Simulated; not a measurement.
# Structural relaxation of random alloy of the zinc-blende GaAs-AlAs line, x = 0.75 (64 atoms)

Wanted: the relaxed structure of random alloy of the zinc-blende GaAs-AlAs line, x = 0.75 (64 atoms) and its electronic structure.

Method: Kohn-Sham DFT, PBE, PAW (set soft_2), plane waves.

## 1. The starting structure

The cell holds 64 atoms: 8 Ga, 32 As and 24 Al. Cell: a = 11.470 Å, b = 11.470 Å, c = 11.470 Å, α = 90.0°, β = 90.0°, γ = 90.0°. It derives from GaAs (zinc-blende GaAs-AlAs) and AlAs, repeated 2×2×2. Zinc-blende GaAs-AlAs: 64 atoms, 24 of 32 Ga sites given to Al at random, cell and internal coordinates interpolated linearly between the end members (Vegard's rule); not relaxed, displaced by a Gaussian of 0.02 Å. Lattice constants are starting values near those of PBE.

What the set-up can't give: The host structure and its lattice constant were typed by rule, without a check against the phase diagram. Only the Γ point is sampled in the main run, in a cell whose shortest periodic width is 11 Å.

## 2. Single point at the start

A single point comes first, to see the forces before anything moves.

Input file input.yaml:

```yaml
crystal:
  lattice:
    - [11.47, 0.0, 0.0]
    - [0.0, 11.47, 0.0]
    - [0.0, 0.0, 11.47]
  atoms:
    - { symbol: Ga, position: [0.00283, 0.99893, 0.99908] }
    - { symbol: As, position: [0.12313, 0.12651, 0.12099] }
    - { symbol: Al, position: [0.00304, 0.24867, 0.25056] }
    - { symbol: As, position: [0.12457, 0.37755, 0.37141] }
    - { symbol: Al, position: [0.24944, 0.99933, 0.25198] }
    - { symbol: As, position: [0.37308, 0.1247, 0.37347] }
    - { symbol: Ga, position: [0.25007, 0.25102, 0.99808] }
    - { symbol: As, position: [0.377, 0.37657, 0.12588] }
    - { symbol: Ga, position: [0.00157, 0.99881, 0.49979] }
    - { symbol: As, position: [0.12337, 0.12453, 0.62592] }
    - { symbol: Al, position: [0.99879, 0.24931, 0.7488] }
    - { symbol: As, position: [0.12353, 0.37383, 0.87498] }
    - { symbol: Ga, position: [0.24805, 0.00041, 0.75289] }
    - { symbol: As, position: [0.37629, 0.12467, 0.87345] }
    - { symbol: Al, position: [0.2487, 0.25295, 0.50009] }
    - { symbol: As, position: [0.37389, 0.37533, 0.62866] }
    - { symbol: Al, position: [0.00021, 0.50108, 0.00052] }
    - { symbol: As, position: [0.12439, 0.62301, 0.12439] }
    - { symbol: Ga, position: [0.99964, 0.75102, 0.25146] }
    - { symbol: As, position: [0.12662, 0.8755, 0.37654] }
    - { symbol: Al, position: [0.24868, 0.50218, 0.25089] }
    - { symbol: As, position: [0.37448, 0.62585, 0.37487] }
    - { symbol: Al, position: [0.25197, 0.75265, 0.00381] }
    - { symbol: As, position: [0.37256, 0.87248, 0.12412] }
    - { symbol: Al, position: [0.00028, 0.50153, 0.50055] }
    - { symbol: As, position: [0.12147, 0.62447, 0.62644] }
    - { symbol: Al, position: [0.0004, 0.75133, 0.74961] }
    - { symbol: As, position: [0.12465, 0.87533, 0.87571] }
    - { symbol: Ga, position: [0.25035, 0.50021, 0.74883] }
    - { symbol: As, position: [0.37566, 0.62521, 0.87697] }
    - { symbol: Al, position: [0.25209, 0.75032, 0.49935] }
    - { symbol: As, position: [0.37389, 0.87574, 0.62513] }
    - { symbol: Al, position: [0.4994, 8.0e-05, 0.99892] }
    - { symbol: As, position: [0.62622, 0.12422, 0.12714] }
    - { symbol: Al, position: [0.5007, 0.25104, 0.24809] }
    - { symbol: As, position: [0.6253, 0.37629, 0.37334] }
    - { symbol: Al, position: [0.74954, 6.0e-05, 0.24761] }
    - { symbol: As, position: [0.87555, 0.12648, 0.3735] }
    - { symbol: Al, position: [0.75061, 0.24771, 0.99993] }
    - { symbol: As, position: [0.87218, 0.37696, 0.12571] }
    - { symbol: Al, position: [0.49996, 0.99865, 0.50222] }
    - { symbol: As, position: [0.62843, 0.12176, 0.62716] }
    - { symbol: Al, position: [0.50284, 0.25059, 0.74791] }
    - { symbol: As, position: [0.62651, 0.37468, 0.87395] }
    - { symbol: Al, position: [0.74786, 0.00096, 0.75138] }
    - { symbol: As, position: [0.87391, 0.12591, 0.873] }
    - { symbol: Al, position: [0.7514, 0.25008, 0.49967] }
    - { symbol: As, position: [0.87482, 0.37652, 0.62631] }
    - { symbol: Ga, position: [0.50092, 0.50024, 0.00014] }
    - { symbol: As, position: [0.62608, 0.62541, 0.12619] }
    - { symbol: Ga, position: [0.49946, 0.74575, 0.25181] }
    - { symbol: As, position: [0.62881, 0.87577, 0.37483] }
    - { symbol: Al, position: [0.74976, 0.49979, 0.25003] }
    - { symbol: As, position: [0.87304, 0.6241, 0.37326] }
    - { symbol: Al, position: [0.75043, 0.74948, 0.00086] }
    - { symbol: As, position: [0.8747, 0.87672, 0.12537] }
    - { symbol: Al, position: [0.50382, 0.49669, 0.49887] }
    - { symbol: As, position: [0.62657, 0.62941, 0.62457] }
    - { symbol: Al, position: [0.50008, 0.74961, 0.75232] }
    - { symbol: As, position: [0.6245, 0.87619, 0.87444] }
    - { symbol: Al, position: [0.74778, 0.50055, 0.75088] }
    - { symbol: As, position: [0.87725, 0.62481, 0.87392] }
    - { symbol: Al, position: [0.75098, 0.75042, 0.50049] }
    - { symbol: As, position: [0.87487, 0.87702, 0.62564] }
kpoints:
  mp_grid: { grid: [1, 1, 1] }
hamiltonian:
  xc: pbe
scf:
  occupations: { method: fermi_dirac, width: 0.025 }
output:
  forces: true
```

Launch:

```sh
$ dft run input.yaml --threads 4 --pin off --max-ram 8192MiB --backend cpu --events-out ev --progress --plain --runs-dir out
```

Numbers of over 12 decimals in the logs are rounded to 6 here.

Log:

```text
Engine: dft, x86_64-unknown-linux-gnu
Pseudopotentials: kind: paw
Pseudopotential: Ga, paw, valence charge 13, recommended cutoff 420 eV (normal), Ga.paw
Pseudopotential: As, paw, valence charge 15, recommended cutoff 420 eV (normal), As.paw
Pseudopotential: Al, paw, valence charge 3, recommended cutoff 420 eV (normal), Al.paw
Functional definition: PBE
  parameter kappa = 0.804
  parameter beta = 0.066725
  exchange = pbe_x(kappa = kappa, mu = beta*pi^2/3)
  correlation = pbe_c(beta = beta)
Crystal: 64 atoms, lattice volume = 1509.004 Å³
Basis set: ecut = 420 eV, 29423 PW (Γ), exchange–correlation on 160×160×160 points (8 copies of the dense FFT grid, shifted against one another)
Bands: 392, of which v1, the nominal top of the filled ones, is band 328 counted from 1 (327 counted from 0)
Symmetry: 1 space group operations
Space group: P1 (ITA 1), of the structure as read, at distance tolerance 1.1e-4 Å
k-points: 1
Non-local potential: Ga, projectors of the file, l = 0: 2, l = 1: 2, l = 2: 3, l = 3: 1
Non-local potential: As, projectors of the file, l = 0: 2, l = 1: 2, l = 2: 3, l = 3: 1
Non-local potential: Al, projectors of the file, l = 0: 2, l = 1: 2, l = 2: 1
PAW form: soft (Blöchl's): semilocal exchange-correlation on the pseudo side does not see the compensation charge
PAW one-centre angular grid: Ga, 590 points (default); XC on 64 Gauss nodes
PAW one-centre angular grid: As, 590 points (default); XC on 64 Gauss nodes
PAW one-centre angular grid: Al, 110 points (default); XC on 64 Gauss nodes
Initial density: superposition of atomic densities (neutral atoms: chi_scale 0, normalization atom), corrected by the library's trained network
Initial wavefunctions: pseudopotential atomic-orbital guess
Functional: x = pbe(κ = 0.804, μ = 0.219515), c = pbe(β = 0.066725)
SCF iter   1: F=—  HF=-198584.774704 eV  |F-HF|=—  |Δ(HF+E_count)|=         —  Δρ=1.01e-3  dr2=1.28e-2  ethr=1.77e-3  ⟨swp⟩=6.0  Hψ=1457  notcnv=0  defer=12
preconditioner: auto → Resta (q_TF=auto, 2.375 Å⁻¹)  ε∞=3.7  [insulator: Δε(μ)=1.259 eV  Ē_g=10.634 eV  σ=0.025 eV  W_gap=1.00  n_scr=340 (ndim 8)  ℏωp=17.5 eV  f_vac=0.025  D(μ)=0.00/eV (n_scr^D=0)  ε∞_Penn≈3.7]
SCF iter   2: F=—  HF=-198584.761630 eV  |F-HF|=—  |Δ(HF+E_count)|=   1.31e-2  Δρ=5.10e-4  dr2=2.95e-3  ethr=1.95e-6  ⟨swp⟩=2.0  Hψ=779  notcnv=0  defer=54
SCF iter   3: F=—  HF=-198584.762604 eV  |F-HF|=—  |Δ(HF+E_count)|=   9.74e-4  Δρ=2.56e-4  dr2=6.60e-4  ethr=4.49e-7  ⟨swp⟩=2.0  Hψ=664  notcnv=0  defer=42
automatic band count: iteration 3 solves 380 bands in place of 392: the levels show a gap, and the empty bands left out lie too high to hold charge; the band table lists the bands solved (type scf.n_extra_bands for more)
SCF iter   4: F=—  HF=-198584.762591 eV  |F-HF|=—  |Δ(HF+E_count)|=   1.32e-5  Δρ=6.40e-5  dr2=5.61e-5  ethr=1.01e-7  ⟨swp⟩=2.0  Hψ=504  notcnv=0  defer=42
SCF iter   5: F=—  HF=-198584.764099 eV  |F-HF|=—  |Δ(HF+E_count)|=   1.51e-3  Δρ=2.57e-5  dr2=8.90e-6  ethr=8.55e-9  ⟨swp⟩=2.0  Hψ=664  notcnv=0  defer=42
SCF iter   6: F=—  HF=-198584.764101 eV  |F-HF|=—  |Δ(HF+E_count)|=   1.44e-6  Δρ=1.05e-5  dr2=1.37e-6  ethr=1.36e-9  ⟨swp⟩=2.0  Hψ=504  notcnv=0  defer=42
SCF iter   7: F=—  HF=-198584.764103 eV  |F-HF|=—  |Δ(HF+E_count)|=   1.90e-6  Δρ=2.34e-6  dr2=1.41e-7  ethr=2.08e-10  ⟨swp⟩=2.0  Hψ=504  notcnv=0  defer=42
SCF iter   8: F=-198584.764103 eV  HF=-198584.764103 eV  |F-HF|=6.64e-9  |Δ(HF+E_count)|=   1.74e-7  Δρ=7.24e-7  dr2=1.67e-8  ethr=1.52e-11  ⟨swp⟩=4.0  Hψ=1367  notcnv=0
SCF 1 converged in 8 iterations: F = -198584.764103 eV  dr2 = 1.67e-8
  greatest PAW one-centre occupation: 0.999 electrons in one spin orbital (limit 2), on the As atom at site 11 (counted from 0), in its partial waves of l = 2
SCF converged after 8 iterations
Free energy (F): -198584.764103 eV
Harris-Foulkes:  -198584.764103 eV  (|F-HF|=6.64e-9)
Internal energy: -198584.764103 eV  (E = F + TS)
E sigma→0 (E₀):  -198584.764103 eV
Fermi energy:    7.067873 eV
--- Per-component energies (eV) ---
  E_band       = -9195.242920
  E_kinetic    = 4777.654484
  E_local      = -88054.201624  (includes V_loc(G=0)·N_el)
  E_nonlocal   = -17802.667912
  E_hartree    = 45780.911093
  E_xc         = -4029.233346
  E_vxc        = -3680.895295  (∫ρ·V_xc dr)
  E_paw        = -85879.816246  (= ΣΔE_a)
  E_vpaw       = 4003.071169  (= ΣTr[D̂ρ^β])
  E_aug_tail   = -0.000751  (compensation charges beyond the density's cutoff)
  E_ewald      = -53377.409800
  E_smearing   = -0.000000  (= −TS)
  E_closure    = 0.000000  (closes the sum)
  Σ components = -198584.764103   (vs F -198584.764103, Δ=0.00e0)
--- Forces (eV/Å), atoms counted from 1 ---
  atom   1  Ga    -0.45021798     0.17341062    -0.06128812
  atom   2  As     0.40122510    -0.18369629     0.44611284
  atom   3  Al    -0.40103765     0.24155110    -0.28480407
  atom   4  As     0.04868115    -0.11337237     0.44523239
  atom   5  Al    -0.10504056     0.12890286    -0.46024535
  atom   6  As     0.27721909     0.19293686     0.27465057
  atom   7  Ga     0.17971341     0.01894398     0.05952866
  atom   8  As    -0.28408882    -0.03126396    -0.03263196
  atom   9  Ga    -0.22525047     0.18923954     0.01090614
  atom  10  As     0.20480888     0.18408695    -0.13666885
  atom  11  Al     0.00382398     0.08011021     0.06480830
  atom  12  As     0.02244073     0.17014997    -0.10971973
  atom  13  Ga     0.09951827     0.03551165    -0.23301013
  atom  14  As     0.06745999     0.19435193     0.05726295
[...]
atom  63  Al     0.18876454     0.11879557    -0.10955119
  atom  64  As    -0.04723745    -0.13617463     0.03914059
  max |Σ_I F_I| component: 3.31e-6 eV/Å
```

Elapsed: 85 s, on 4 threads of Intel Xeon at 2.50GHz (Skylake/Cascade Lake), shared host; peak memory 1.9 GiB; 88 s of CPU time.

Numbers from this run:

```
free energy            : -198584.7641 eV
free energy per atom   : -3102.8869 eV/atom
SCF cycles             : 8
r.m.s. force component : 0.2182 eV/Å
longest force          : 0.8075 eV/Å
Fermi energy           : 7.068 eV
```

The r.m.s. force component of 0.22 eV/Å sets the starting point.

Length of the force by element:

```
element  coordination  atoms  mean length of the force (eV/Å)  spread   least   most
     Al           all     24                            0.314   0.162   0.082  0.756
     As           all     32                            0.366   0.170   0.130  0.807
     Ga           all      8                            0.304   0.154  0.0922  0.532
```

## 3. Cell and atoms relaxed

The cell is relaxed with the atoms, since the starting lattice needn't suit this functional.

input.yaml: that of step 2 with these lines changed.

```diff
@@ -15 +15,5 @@
   forces: true
+relax:
+  f_tol: 0.04
+  max_steps: 150
+  cell: {}
```

Log:

```text
[...]
Crystal: 64 atoms, lattice volume = 1509.004 Å³
Basis set: ecut = 420 eV, 29423 PW (Γ), exchange–correlation on 160×160×160 points (8 copies of the dense FFT grid, shifted against one another)
Bands: 394, of which v1, the nominal top of the filled ones, is band 328 counted from 1 (327 counted from 0)
Symmetry: 1 space group operations
[...]
k-points: 1
[...]
SCF iter   1: F=—  HF=-198584.774636 eV  |F-HF|=—  |Δ(HF+E_count)|=         —  Δρ=1.01e-3  dr2=1.28e-2  ethr=1.77e-3  ⟨swp⟩=6.0  Hψ=1467  notcnv=0  defer=12
[...]
SCF iter   8: F=-198584.764103 eV  HF=-198584.764103 eV  |F-HF|=6.34e-9  |Δ(HF+E_count)|=   1.72e-7  Δρ=7.22e-7  dr2=1.66e-8  ethr=1.52e-11  ⟨swp⟩=4.0  Hψ=1379  notcnv=0
SCF 1 converged in 8 iterations: F = -198584.764103 eV  dr2 = 1.66e-8
[...]
relax step   1: F+E_penalty+E_count = -198584.76410287 eV  Δ(F+E_penalty+E_count) = +0.000e0 eV  max|allowed force component| = 5.366e-1 eV/Å  Δτ_max = 0.0000 Å  P = +0.164 GPa  Ω = 1509.004 Å³  (8 SCF iters, dr2 threshold 1.00e-7 eV, accepted)
[...]
relax step   2: F+E_penalty+E_count = -198585.06334406 eV  Δ(F+E_penalty+E_count) = -2.992e-1 eV  max|allowed force component| = 1.442e-1 eV/Å  Δτ_max = 0.0747 Å  P = +0.086 GPa  Ω = 1509.502 Å³  energy of the carried Pulay correction = -9.687e-5 eV  (6 SCF iters, dr2 threshold 6.40e-6 eV, accepted)
[...]
relax step   3: F+E_penalty+E_count = -198585.08490494 eV  Δ(F+E_penalty+E_count) = -2.156e-2 eV  max|allowed force component| = 5.759e-3 eV/Å  Δτ_max = 0.0284 Å  P = +0.025 GPa  Ω = 1510.842 Å³  energy of the carried Pulay correction = -3.574e-4 eV  (6 SCF iters, dr2 threshold 1.30e-6 eV, accepted)
[...]
relax step   4: F+E_penalty+E_count = -198585.08490450 eV  Δ(F+E_penalty+E_count) = +4.433e-7 eV  max|allowed force component| = 5.803e-3 eV/Å  Δτ_max = 0.0000 Å  P = +0.025 GPa  Ω = 1510.842 Å³  stress off target by 3.43e-2 GPa  SCF on the basis re-selected at this cell (its energy is not comparable with the rows above)  (6 SCF iters)
basis re-selected at this cell: Δ(F+E_penalty+E_count) = +4.433e-7 eV, ΔP = +0.000 GPa vs the last step (what re-selecting the basis moved, of the pressure what is left beyond the Pulay correction that the steps carried, after the strain that the cell walked since its last selection, [...]
SCF converged after 6 iterations
Free energy (F): -198585.084904 eV
[...]
Internal energy: -198585.084904 eV  (E = F + TS)
E sigma→0 (E₀):  -198585.084904 eV
Fermi energy:    7.046138 eV
[...]
--- Forces (eV/Å), atoms counted from 1 ---
  atom   1  Ga    -0.00158266     0.00050149    -0.00274581
  atom   2  As    -0.00271411    -0.00309934     0.00056661
  atom   3  Al    -0.00002229     0.00358396    -0.00028792
  atom   4  As    -0.00093247     0.00018009    -0.00051175
  atom   5  Al     0.00348058     0.00182042    -0.00229423
  atom   6  As    -0.00180735    -0.00173918     0.00099100
  atom   7  Ga     0.00256894    -0.00042707    -0.00104704
  atom   8  As     0.00180602     0.00089847     0.00188155
  atom   9  Ga    -0.00138020     0.00102069    -0.00047267
  atom  10  As     0.00061042    -0.00010445     0.00042049
  atom  11  Al     0.00045571    -0.00297199     0.00015965
  atom  12  As     0.00000731    -0.00058635    -0.00084262
  atom  13  Ga    -0.00056405    -0.00086198    -0.00008645
  atom  14  As    -0.00048898    -0.00079720    -0.00051118
[...]
atom  63  Al     0.00128666     0.00405218    -0.00104133
  atom  64  As     0.00048371     0.00129207     0.00018960
  max |Σ_I F_I| component: 1.51e-6 eV/Å
--- Stress (GPa, compression-positive) ---
        0.018637       0.004649      -0.005126
        0.004649       0.029207       0.005515
       -0.005126       0.005515       0.028296
  P = ⅓ Tr σ = 0.0254 GPa (0.254 kbar)
--- Relaxed structure (3 steps of the walk, 3 accepted, 1 SCFs on fresh bases) ---
  F+E_penalty+E_count = -198585.08490450 eV   max|allowed force component| = 5.803e-3 eV/Å   (the final SCF, on the basis selected at the relaxed cell)
  cell:  # Å, volume = 1510.8425 Å³
    - [11.475155, -0.000439121, 0.000536877]
    - [-0.000439121, 11.474109, -0.000508782]
    - [0.000536877, -0.000508782, 11.474709]
  atoms:
    - { symbol: Ga, position: [0.000174471, 1.000286, 1.000092] }
    - { symbol: As, position: [0.125112, 0.125350, 0.125909] }
    - { symbol: Al, position: [-4.190829476243346e-5, 0.250523, 0.250145] }
    - { symbol: As, position: [0.125143, 0.375170, 0.375113] }
[...]
- { symbol: As, position: [0.874569, 0.874833, 0.625458] }
```

It took 5.8 min on 4 threads; peak memory 2 GiB.

The steps of the relaxation:

```
step  energy less that of the first step (eV)  largest force component (eV/Å)  pressure (GPa)  volume (Å³)
   1                                   0.0000                          0.5366            0.16      1509.00
   2                                  -0.2992                          0.1442            0.09      1509.50
   3                                  -0.3208                          0.0058            0.02      1510.84
  4*                                  -0.3208                          0.0058            0.03      1510.84
```

Relaxation steps marked * repeat the geometry before them on a plane-wave basis chosen anew for their cell, so energy and pressure can jump there.

```
     cell as run  before   after  change
           a (Å)  11.470  11.475  +0.0 %
           b (Å)  11.470  11.474  +0.0 %
           c (Å)  11.470  11.475  +0.0 %
volume (Å³/atom)   23.58   23.61  +0.1 %
```

The atoms that moved most (Å, as changes of fractional coordinates times the final cell):

```
atom      dx      dy      dz  length
 As2   0.023  -0.013   0.056   0.062
As42  -0.037   0.041  -0.025   0.061
Al57  -0.040   0.040   0.013   0.058
Ga51   0.010   0.051  -0.019   0.055
As58  -0.016  -0.050   0.005   0.052
Al23  -0.020  -0.028  -0.039   0.052
 As4   0.007  -0.027   0.042   0.051
As16   0.018  -0.006  -0.047   0.051
```

The relaxation changed the energy by -5.01 meV/atom, and atoms moved by 0.031 Å r.m.s., 0.062 Å at most.

## 4. Distances and neighbours after relaxation

Bonds before and after, by the cutoffs listed below:

```
 pair  bonds before  bonds after  mean before (Å)  mean after (Å)  spread before (Å)  spread after (Å)
As-Al            96           96            2.483           2.482              0.027             0.001
As-Ga            32           32            2.487           2.491              0.026             0.001
```

Density 3.96 g/cm³, 23.61 Å³ an atom.

g(r), total and by pair (bins of 0.2 Å):

```
r (Å)  total  As-As  As-Al  As-Ga  Al-Al  Al-Ga  Ga-Ga
 2.40   6.15   0.00  12.25  12.25   0.00   0.00   0.00
 2.60   0.00   0.00   0.00   0.00   0.00   0.00   0.00
 2.80   0.00   0.00   0.00   0.00   0.00   0.00   0.00
 3.00   0.00   0.00   0.00   0.00   0.00   0.00   0.00
 3.20   0.00   0.00   0.00   0.00   0.00   0.00   0.00
 3.40   0.00   0.00   0.00   0.00   0.00   0.00   0.00
 3.60   0.00   0.00   0.00   0.00   0.00   0.00   0.00
 3.80   0.00   0.00   0.00   0.00   0.00   0.00   0.00
 4.00   6.80  13.60   0.00   0.00  13.35  14.35  11.30
 4.20   0.00   0.00   0.00   0.00   0.00   0.00   0.00
 4.40   0.00   0.00   0.00   0.00   0.00   0.00   0.00
 4.60   0.00   0.00   0.00   0.00   0.00   0.00   0.00
 4.80   4.96   0.00   9.90   9.90   0.00   0.00   0.00
 5.00   0.00   0.00   0.00   0.00   0.00   0.00   0.00
 5.20   0.00   0.00   0.00   0.00   0.00   0.00   0.00
 5.40   0.00   0.00   0.00   0.00   0.00   0.00   0.00
 5.60   0.00   0.00   0.00   0.00   0.00   0.00   0.00
 5.80   1.72   3.44   0.00   0.00   3.44   3.44   3.44
 6.00   0.00   0.00   0.00   0.00   0.00   0.00   0.00
 6.20   2.88   0.00   5.75   5.75   0.00   0.00   0.00
 6.40   0.00   0.00   0.00   0.00   0.00   0.00   0.00
 6.60   0.00   0.00   0.00   0.00   0.00   0.00   0.00
 6.80   0.00   0.00   0.00   0.00   0.00   0.00   0.00
 7.00   4.57   9.15   0.00   0.00   9.20   8.90   9.90
 7.20   0.00   0.00   0.00   0.00   0.00   0.00   0.00
 7.40   2.70   0.00   5.40   5.40   0.00   0.00   0.00
 7.60   0.00   0.00   0.00   0.00   0.00   0.00   0.00
 7.80   0.00   0.00   0.00   0.00   0.00   0.00   0.00
```

Bonds by pair of elements; cutoffs follow the first minimum of g(r), held within bounds set by covalent radii, and pairs that aren't listed don't count as bonded:

```
pair A-B  cutoff (Å)  bonds  mean length (Å)  spread (Å)  shortest (Å)  B about A  A about B
   As-Al        2.88     96             2.48       0.001          2.48          3          4
   As-Ga        2.88     32             2.49       0.001          2.49          1          4
```

How many atoms have how many bonded neighbours:

```
element  mean   4
     Al     4  24
     As     4  32
     Ga     4   8
```

Bond angles, per cent of each kind in bins of 5°:

```
angle (°)  As-Al-As  Al-As-Al  Al-As-Ga  As-Ga-As  Ga-As-Ga
  105–110     100.0     100.0     100.0     100.0     100.0
```

Bond angles (no mean is given where the spread exceeds 20°):

```
   angle  count  mean (°)  spread (°)
As-Al-As    144       110         0.1
Al-As-Al    106       110         0.1
Al-As-Ga     76       109         0.1
As-Ga-As     48       110         0.1
Ga-As-Ga     10       109           0
```

Rings of the network by King's shortest-path rule, up to 12 atoms, one path for each pair of neighbours; H, halogens, alkali and alkaline-earth atoms are left out, and the last column divides by all other atoms, bonded or not:

```
ring size (atoms)  rings  per network atom
                6    128                 2
```

Counting bonds as in the table, all Al atoms have 4, all As atoms have 4 and all Ga atoms have 4 bonded neighbours. The As-Al-As angle averages 110° with a spread of 0.1°. All rings counted have 6 atoms.

[end of part 1 of 3]

[Logs are printed without paths, hosts, clocks, repeated set-up lines and the standing remarks that a program may print on its own settings, such as how far it seeks lower states.]

[Hosts, paths, dates, database ids (printed as entryN), source tags and the programs' standing remarks are cut or masked in the printed files.]
